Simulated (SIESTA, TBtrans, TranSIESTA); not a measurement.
# Green-function transport: C6 chain between two Fe chains, part 5 of 5

Which level of theory is enough for the transmission of C6 chain between two Fe chains? The current runs along the third cell vector; the first and last atoms are layers of the leads.

SIESTA 5.4.2, TranSIESTA 5.4.2 and TBtrans 5.4.2; PBE, numerical atomic orbitals (DZP), PseudoDojo norm-conserving files converted to PSML; other levels are named step by step (the session's first sound run).

So far, conductance (G₀): step 4 (transmission at zero bias, case PBE, DZP) 0.755; step 6 (T(E) at 0 V, case basis SZ) 0.918; step 8 (T(E) at 0 V, case functional LDA) 0.866; step 10 (transmission at zero bias, case periodic cell) 0.753; step 12 (transmission at zero bias, case two zetas on s and p semicore shells) 0.754.

### 14. The junction at zero bias

This step: PBE, numerical atomic orbitals (DZP), PseudoDojo norm-conserving files converted to PSML; open system by non-equilibrium Green functions (TranSIESTA 5.4.2).

Changed here: eta 0.3 eV.

DEV.fdf reads:

```
SystemLabel DEV
NumberOfAtoms 18
NumberOfSpecies 2
%block ChemicalSpeciesLabel
  1 26 Fe
  2 6 C
%endblock ChemicalSpeciesLabel
LatticeConstant 1.0 Ang
%block LatticeVectors
  9.000000 0.000000 0.000000
  0.000000 9.000000 0.000000
  0.000000 0.000000 34.640400
%endblock LatticeVectors
AtomicCoordinatesFormat Ang
%block AtomicCoordinatesAndAtomicSpecies
  4.500000 4.500000 1.130000 1
  4.500000 4.500000 3.390000 1
  4.500000 4.500000 5.650000 1
  4.500000 4.500000 7.910000 1
  4.500000 4.500000 10.170000 1
  4.500000 4.500000 12.430000 1
  4.500000 4.500000 14.135200 2
  4.500000 4.500000 15.365200 2
  4.500000 4.500000 16.705200 2
  4.500000 4.500000 17.935200 2
  4.500000 4.500000 19.275200 2
  4.500000 4.500000 20.505200 2
  4.500000 4.500000 22.210400 1
  4.500000 4.500000 24.470400 1
  4.500000 4.500000 26.730400 1
  4.500000 4.500000 28.990400 1
  4.500000 4.500000 31.250400 1
  4.500000 4.500000 33.510400 1
%endblock AtomicCoordinatesAndAtomicSpecies
%block DM.InitSpin
  1 3.00
  2 3.00
  3 3.00
  4 3.00
  5 3.00
  6 3.00
  13 3.00
  14 3.00
  15 3.00
  16 3.00
  17 3.00
  18 3.00
%endblock DM.InitSpin
XC.Functional GGA
XC.Authors PBE
PAO.BasisSize DZP
PAO.EnergyShift 0.01 Ry
PAO.SplitNorm 0.15
Mesh.Cutoff 300 Ry
ElectronicTemperature 300 K
Spin polarized
MaxSCFIterations 75
SCF.MustConverge true
SCF.DM.Tolerance 0.002
SCF.H.Tolerance 0.03 eV
TS.SCF.DM.Tolerance 0.0001
TS.SCF.H.Tolerance 2.205e-04 Ry
SCF.Mixer.Method Pulay
SCF.Mixer.Weight 0.05
SCF.Mixer.History 10
WriteMullikenPop 1
%block kgrid.MonkhorstPack
  1 0 0 0.0
  0 1 0 0.0
  0 0 5 0.0
%endblock kgrid.MonkhorstPack
%block TS.Elecs
  Left
  Right
%endblock TS.Elecs
%block TS.Elec.Left
  HS ELEC.TSHS
  chemical-potential Left
  semi-inf-direction -A3
  electrode-position 1
  bulk true
  Eta 0.3 eV
  Out-of-core true
  tbt.Out-of-core false
%endblock TS.Elec.Left
%block TS.Elec.Right
  HS ELEC.TSHS
  chemical-potential Right
  semi-inf-direction +A3
  electrode-position end -1
  bulk true
  Eta 0.3 eV
  Out-of-core true
  tbt.Out-of-core false
%endblock TS.Elec.Right
%block TS.ChemPots
  Left
  Right
%endblock TS.ChemPots
%block TS.ChemPot.Left
  mu V/2
  contour.eq
    begin
      C-Left
      T-Left
    end
%endblock TS.ChemPot.Left
%block TS.Contour.C-Left
  part circle
  from -110.0 eV + V/2 to -10 kT + V/2
  points 40
  method g-legendre
%endblock TS.Contour.C-Left
%block TS.Contour.T-Left
  part tail
  from prev to inf
  points 10
  method g-fermi
%endblock TS.Contour.T-Left
%block TS.ChemPot.Right
  mu -V/2
  contour.eq
    begin
      C-Right
      T-Right
    end
%endblock TS.ChemPot.Right
%block TS.Contour.C-Right
  part circle
  from -110.0 eV - V/2 to -10 kT - V/2
  points 40
  method g-legendre
%endblock TS.Contour.C-Right
%block TS.Contour.T-Right
  part tail
  from prev to inf
  points 10
  method g-fermi
%endblock TS.Contour.T-Right
TS.Elecs.Neglect.Principal true
TS.Contours.Eq.Pole 2.5 eV
%block TS.Contours.nEq
  neq
%endblock TS.Contours.nEq
%block TS.Contour.nEq.neq
  part line
  from -|V|/2 - 5 kT to |V|/2 + 5 kT
  delta 0.02 eV
  method mid-rule
%endblock TS.Contour.nEq.neq
SaveElectrostaticPotential true
DM.UseSaveDM true
SolutionMethod transiesta
TS.Voltage 0 eV
TS.SCF.dQ.Converge false
TS.Contours.nEq.Eta 0.005 eV
```

Command:

```console
$ OMP_NUM_THREADS=1 mpirun -n 4 siesta DEV.fdf > dzp.v0.scf0.out
```

Log:

```text
[set-up: chosen lines alone; mixer, timer, moment and ruler lines and repeats of a warning are left out throughout]
                           *  WELCOME TO SIESTA  *
reinit: Reading from file DEV.fdf
reinit: System Label: DEV
Semicore shell(s) with  8 electrons included in the valence for Fe
# WARNING: This information might be incomplete!
siesta: System type = chain
initatomlists: Number of atoms, orbitals, and projectors:     18   306   264
redata: Spin configuration                          = collinear
redata: Mesh Cutoff                                 =   300.0000 Ry
redata: Max. number of SCF Iter                     =       75
Total number of electrons:   216.000000
siesta: k-grid: Number of k-points = 3
ts: Voltage                                         =    0.0000 Volts
ts: Electronic temperature                          =  300.000000 K
ts: Solution method                                 =    BTD
ts:           >> Electrodes <<
ts: >> Left
ts:   Semi-infinite direction for electrode         = negative wrt. E3
ts:   Chemical shift                                =    0.000000 eV
ts:   Electronic temperature                        =  300.000000 K
ts:   Bulk H, S in electrode region                 =    T
ts: >> Right
ts:   Semi-infinite direction for electrode         = positive wrt. E3
ts:   Chemical shift                                =    0.000000 eV
ts:   Electronic temperature                        =  300.000000 K
ts:   Bulk H, S in electrode region                 =    T
ts:            >> Residual contour <<
ts:    Number of poles                              =   16
ts:          >> Equilibrium contour <<
 Left principal cell is perfect!
 Right principal cell is perfect!
Attempting to read DM, EDM from TSDE file... Failed...
Attempting to read DM from file... Failed...
transiesta: Initialization run using siesta
InitMesh: MESH = 96 x 96 x 384 = 3538944
InitMesh: Mesh cutoff (required, used) =   300.000   314.456 Ry
[...]
iscf     Eharris(eV)        E_KS(eV)     FreeEng(eV)     dDmax    Ef(eV) dHmax(eV)
   scf:    1   -41275.535181   -41646.875608   -41646.918133  0.964608 -2.147628 74.215132
   scf:    2   -41602.077634   -41742.622396   -41742.652863  0.677557 -1.709770 56.363127
   scf:    3   -41810.390768   -41816.772635   -41816.802515  0.427946 -2.288686 16.327066
   scf:    4   -41841.333909   -41832.593304   -41832.620481  0.134365 -2.466596  7.468193
   scf:    5   -41838.224170   -41835.927084   -41835.951321  0.052602 -2.608283  4.445913
   scf:    6   -41835.244355   -41837.008352   -41837.047985  0.078617 -2.961085  6.659607
   scf:    7   -41837.955101   -41838.193228   -41838.221888  0.053399 -3.000236  1.721061
   scf:    8   -41838.005896   -41838.239032   -41838.275704  0.030290 -3.033080  1.736543
   scf:    9   -41838.355472   -41838.416082   -41838.446986  0.027082 -3.023972  1.590044
   scf:   10   -41838.411219   -41838.449045   -41838.491797  0.031468 -3.037350  2.062809
   scf:   11   -41838.533907   -41838.494870   -41838.536593  0.007053 -3.021225  1.592668
   scf:   12   -41838.457191   -41838.550944   -41838.596660  0.023965 -2.986181  0.533574
   scf:   13   -41838.589626   -41838.575457   -41838.621842  0.009271 -2.972139  0.308003
   scf:   14   -41838.581452   -41838.579702   -41838.626463  0.003853 -2.971333  0.086097
   scf:   15   -41838.583253   -41838.581735   -41838.629181  0.005638 -2.969963  0.075614
   scf:   16   -41838.582499   -41838.582152   -41838.631624  0.008681 -2.982167  0.041794
   scf:   17   -41838.582273   -41838.582222   -41838.631743  0.000653 -2.981834  0.022433
SCF Convergence by DM+H criterion
max |DM_out - DM_in|         :     0.0006530766
max |H_out - H_in|      (eV) :     0.0224326788
SCF cycle converged after 17 iterations
[...]
*  WELCOME TO TRANSIESTA  *
[...]
transiesta: Charge distribution, target =    216.00000
Total charge                  [Q]  :    128.65491     87.34509    216.00000
Device                        [D]  :     50.79519     36.70641
Left                          [E1] :    38.58199     24.77369
Left                 / device [C1] :     0.23035      0.34631
Right                         [E2] :    38.58201     24.77395
Right                / device [C2] :     0.23035      0.34630
Other                         [O]  :      0.23502      0.39842
Excess charge                [dQ]  : -2.84217E-13
ts-q:         D        E1        C1        E2        C2         dQ    Qup-Qdn
ts-q:    87.445    63.356     0.572    63.356     0.570 -0.684E-01  0.413E+02
[...]
iscf     Eharris(eV)        E_KS(eV)     FreeEng(eV)     dDmax    Ef(eV) dHmax(eV)
ts-scf:    1   -52930.597251   -52929.835858   -52929.835858  0.033465 -2.981834  0.731702
ts-q:    87.541    63.356     0.575    63.356     0.576  0.371E-01  0.412E+02
ts-scf:    2   -52930.696658   -52930.300949   -52930.300949  0.012910 -2.981834  0.340273
ts-q:    87.510    63.356     0.573    63.356     0.572 -0.212E-03  0.412E+02
ts-scf:    3   -52929.831935   -52930.060489   -52930.060489  0.004084 -2.981834  0.120099
ts-q:    87.509    63.356     0.570    63.356     0.570 -0.458E-02  0.412E+02
ts-scf:    4   -52929.759813   -52929.909400   -52929.909400  0.001065 -2.981834  0.083002
ts-q:    87.510    63.356     0.569    63.356     0.568 -0.792E-02  0.412E+02
ts-scf:    5   -52929.626593   -52929.767438   -52929.767438  0.001082 -2.981834  0.040035
ts-q:    87.509    63.356     0.568    63.356     0.568 -0.931E-02  0.412E+02
ts-scf:    6   -52929.654155   -52929.710545   -52929.710545  0.000642 -2.981834  0.032521
ts-q:    87.506    63.356     0.571    63.356     0.571 -0.615E-02  0.412E+02
ts-scf:    7   -52929.603557   -52929.657687   -52929.657687  0.004257 -2.981834  0.013282
ts-q:    87.506    63.356     0.571    63.356     0.571 -0.673E-02  0.412E+02
ts-scf:    8   -52929.636155   -52929.646813   -52929.646813  0.000467 -2.981834  0.014688
ts-q:    87.505    63.356     0.572    63.356     0.572 -0.641E-02  0.412E+02
ts-scf:    9   -52929.650765   -52929.648848   -52929.648848  0.000724 -2.981834  0.008007
ts-q:    87.504    63.356     0.572    63.356     0.572 -0.704E-02  0.412E+02
ts-scf:   10   -52929.649053   -52929.648828   -52929.648828  0.001373 -2.981834  0.005293
ts-q:    87.505    63.356     0.572    63.356     0.572 -0.585E-02  0.412E+02
ts-scf:   11   -52929.689993   -52929.669637   -52929.669637  0.000913 -2.981834  0.009200
ts-q:    87.504    63.356     0.572    63.356     0.572 -0.671E-02  0.412E+02
ts-scf:   12   -52929.647736   -52929.658523   -52929.658523  0.000386 -2.981834  0.002360
ts-q:    87.504    63.356     0.572    63.356     0.572 -0.686E-02  0.412E+02
ts-scf:   13   -52929.655205   -52929.656836   -52929.656836  0.000143 -2.981834  0.001350
ts-q:    87.504    63.356     0.572    63.356     0.572 -0.692E-02  0.412E+02
ts-scf:   14   -52929.657826   -52929.657320   -52929.657320  0.000589 -2.981834  0.001066
ts-q:    87.504    63.356     0.572    63.356     0.572 -0.691E-02  0.412E+02
ts-scf:   15   -52929.657266   -52929.657294   -52929.657294  0.000034 -2.981834  0.000960
SCF Convergence by DM+H criterion
max |DM_out - DM_in|         :     0.0000339860
max |H_out - H_in|      (eV) :     0.0009598098
     Q(TS) - Q(dev)          :    -0.0069112376
SCF cycle converged after 15 iterations
[...]
siesta: E_KS(eV) =           -41839.1615
[...]
Max    4.182294    constrained
[...]
Max    4.182294    constrained
[...]
transiesta: Charge distribution, target =    216.00000
Total charge                  [Q]  :    128.60686     87.38623    215.99309
Device                        [D]  :     50.74665     36.75745
Left                          [E1] :    38.58199     24.77369
Left                 / device [C1] :     0.23063      0.34139
Right                         [E2] :    38.58201     24.77395
Right                / device [C2] :     0.23055      0.34133
Other                         [O]  :      0.23502      0.39842
Excess charge                [dQ]  : -6.91124E-03
[...]
siesta: Final energy (eV):
siesta:  Band Struct. =   -7009.136209
siesta:       Kinetic =   19621.125578
siesta:       Hartree =   36496.605207
siesta:         Edftu =       0.000000
siesta:       Eso     =       0.000000
siesta:    Ext. field =       0.000000
siesta:         Exch. =   -5821.172013
siesta:         Corr. =    -324.306702
siesta:     Bulk bias =       0.000000
siesta:   Exch.-corr. =   -6145.478716
siesta:  Ion-electron =  -93431.055401
siesta:       Ion-ion =    1619.641810
siesta:       Ekinion =       0.000000
siesta: D3 dispersion =       0.000000
siesta:         Total =  -41839.161522
ts:         E-dN  =       0.000000
ts:     Band Stru =   -2514.320008
ts:       Kinetic =    6974.584550
ts:      Ion-elec =  -91875.010146
ts:         Total =  -52929.657294
siesta:         Fermi =      -2.981834
siesta: Atomic forces (eV/Ang):
siesta:      1    0.000000   -0.000000   -0.312588
siesta:      2   -0.000000   -0.000000    0.287382
siesta:      3    0.000000   -0.000000   -0.193852
siesta:      4   -0.000000   -0.000000    0.378880
siesta:      5    0.000000    0.000000   -0.583514
siesta:      6   -0.000000   -0.000000   -3.528922
siesta:      7   -0.000000   -0.000000   -1.765783
siesta:      8    0.000000    0.000000    4.182275
siesta:      9   -0.000000    0.000000   -3.189410
siesta:     10    0.000000    0.000000    3.189378
siesta:     11   -0.000000    0.000000   -4.182294
siesta:     12   -0.000000   -0.000000    1.765812
siesta:     13    0.000000   -0.000000    3.528941
siesta:     14   -0.000000    0.000000    0.582740
siesta:     15    0.000000   -0.000000   -0.378900
siesta:     16    0.000000    0.000000    0.193945
siesta:     17    0.000000    0.000000   -0.287089
siesta:     18   -0.000000   -0.000000    0.312998
siesta: ----------------------------------------
siesta:    Tot    0.000000   -0.000000   -0.000000
[...]
WARNING: BASIS_ENTHALPY and BASIS_HARRIS_ENTHALPY files are deprecated. They will be removed in future releases.
[...]
Mulliken Atomic Populations:
Atom #   charge [q] valence [e]      Sz [e]  Species
     1     0.003569   15.996431    3.405978  Fe
     2     0.002132   15.997868    3.415890  Fe
     3     0.009377   15.990623    3.423615  Fe
     4     0.026516   15.973484    3.425739  Fe
     5     0.060572   15.939428    3.447893  Fe
     6     0.189926   15.810074    3.387530  Fe
     7    -0.250606    4.250606   -0.016570  C
     8    -0.008427    4.008427    0.083763  C
     9    -0.029534    4.029534    0.036610  C
    10    -0.029534    4.029534    0.036608  C
    11    -0.008426    4.008426    0.083766  C
    12    -0.250604    4.250604   -0.016573  C
    13     0.189924   15.810076    3.387532  Fe
    14     0.060657   15.939343    3.447880  Fe
    15     0.026498   15.973502    3.425658  Fe
    16     0.009255   15.990745    3.423509  Fe
    17     0.002108   15.997892    3.415876  Fe
    18     0.003507   15.996493    3.405924  Fe
-------------------------------------------
 Total     0.006911               41.220629
[...]
dhscf: Vacuum level (max, mean) =    1.533483    0.446384 eV
[...]
Job completed
Job completed
```

The job ended after 41 s (4 MPI ranks of Arm Neoverse V1, shared host; peak memory 1.3 GiB).

The run finished. A setting was moved off its sound value on purpose, so it serves as a test and not as the result.

The fault put into the input: a broadening of tenths of an eV (eta = 0.3).

So wide a broadening smears band edges and lets current leak through gaps; 1e-4 eV or less serves.

### 15. T(E) at 0 V, case eta 0.3 eV

This step: PBE, numerical atomic orbitals (DZP), PseudoDojo norm-conserving files converted to PSML; open system by non-equilibrium Green functions (TBtrans 5.4.2).

TBT.fdf reads:

```
TS.Voltage 0 eV
%block TBT.k
  1 0 0 0.0
  0 1 0 0.0
  0 0 1 0.0
%endblock TBT.k
%block TBT.Contour.line
  from -2.0125 eV to 2.0125 eV
  delta 0.025 eV
  method mid-rule
%endblock TBT.Contour.line
TBT.T.Bulk true
TBT.DOS.Gf true
TBT.T.Eig 3
TBT.Elecs.Eta 0.3 eV
TBT.DOS.A true
TBT.Current.Orb true
%include DEV.fdf
```

Command:

```console
$ OMP_NUM_THREADS=1 mpirun -n 4 tbtrans TBT.fdf > dzp.v0.tbt0.out
```

Log:

```text
[set-up: chosen lines alone; mixer, timer, moment and ruler lines and repeats of a warning are left out throughout]
                           *  WELCOME TO TBtrans  *
reinit: Reading from file TBT.fdf
reinit: System Label: DEV
tbt: Number of transport k-points = 1
tbt: Electronic temperature (reference)             =  300.0000 K
tbt: No applied bias
tbt:           >> Electrodes <<
tbt: >> Left
tbt:   Chemical shift                               =    0.000000 eV
tbt:   Electronic temperature                       =  300.000000 K
tbt:   Electrode self-energy imaginary Eta          =  0.3000E+00 eV
tbt: >> Right
tbt:   Chemical shift                               =    0.000000 eV
tbt:   Electronic temperature                       =  300.000000 K
tbt:   Electrode self-energy imaginary Eta          =  0.3000E+00 eV
ts:              >> TBtrans contour <<
 Left principal cell is perfect!
 Right principal cell is perfect!
Region (10): [A]-device
  [ 5 -- 14 ]
  [ 1 -- 4 ]
  [ 5 -- 7 ]
  [ 15 -- 18 ]
  [ 12 -- 14 ]
Region (4): [TRI] device region
tbt: [memory] sum of electrode and sparse: 1.302 MB
tbt: Estimated file size of DEV.TBT_UP.nc: 8.387 MB
[...]
Currents (ensure entire Fermi function window):
Left -> Right, V [V] / I [A]:  0.00000     V /  0.00000     A
Left -> Right, V [V] / P [W]:  0.00000     V /  0.00000     W
[...]
tbt: Estimated file size of DEV.TBT_DN.nc: 8.387 MB
[...]
Currents (ensure entire Fermi function window):
Left -> Right, V [V] / I [A]:  0.00000     V /  0.00000     A
Left -> Right, V [V] / P [W]:  0.00000     V /  0.00000     W
```

The job ended after 2.8 s (4 MPI ranks; peak memory 0.22 GiB).

The run finished; it serves as a test, and its numbers are not taken as the result.

Side by side:

```csv
quantity,this run,sound run,difference
transmission of spin up,1.235e-4,1.470e-5,1.1e-4
transmission of spin down,1.1915,1.5093,-0.318
"open channels, spin up",0.53189,0.99979,-0.468
"open channels, spin down",0.91656,3.9978,-3.08
conductance (G₀),0.59580,0.75499,-0.159
thermopower (μV/K),0.61731,4.1707,-3.55
```

The two runs differ clearly in the transmission of spin up: 1.2e-4 against 1.5e-5.

### 16. Summary of results

| Item | Value |
| --- | --- |
| conductance, PBE, DZP | 0.755 G₀ |
| conductance, basis SZ | 0.918 G₀ |
| conductance, functional LDA | 0.866 G₀ |
| conductance, periodic cell | 0.753 G₀ |
| conductance, two zetas on s and p semicore shells | 0.754 G₀ |

In words: The conductance is 0.755 G0 by PBE, DZP and spans 0.753 (periodic cell) to 0.918 G0 (basis SZ) over the 5 levels of the ladder counted here; side tests aren't counted. So the choice matters moderately. In the case PBE, DZP the junction passes 30 % of what the lead's channels allow. Its spin polarisation (up − down)/(up + down) at the Fermi level is -100 %, and it runs from -100 to -100 % within 0.08 eV. Among rungs that give a conductance the cost spans 3.1 to 6.1 core-minutes on shared hosts, where costs within about 30 % count as alike and the number of cycles enters too; among the ladder's rungs the cheapest within 10 % of the conductance by PBE, DZP is PBE, DZP, a match at the Fermi level that need not hold over the whole curve. The geometry stands as built, unrelaxed; at zero bias the first case bears forces up to 4.2 eV/Å on atoms away from the electrode layers. A band edge of the lead lies within 0.04 eV of the Fermi level in the case basis SZ, so small shifts move those values. The leads are evenly spaced chains of single atoms, an idealisation: real ones can dimerise or buckle. Of the session's 19 records, 5 are not shown: repeated electrode runs and relaxations, cycles of the same form as earlier ones, some side tests of settings, or summaries that rest on unsound runs.

[Logs are printed without paths, hosts, clocks, repeated set-up lines and the standing remarks that a program may print on its own settings, such as how far it seeks lower states.]

[Hosts, paths, dates, database ids (printed as entryN), source tags and the programs' standing remarks are cut or masked in the printed files.]

[The hand estimate by Mott's formula is printed only where it lies within 25 % of the full integral.]
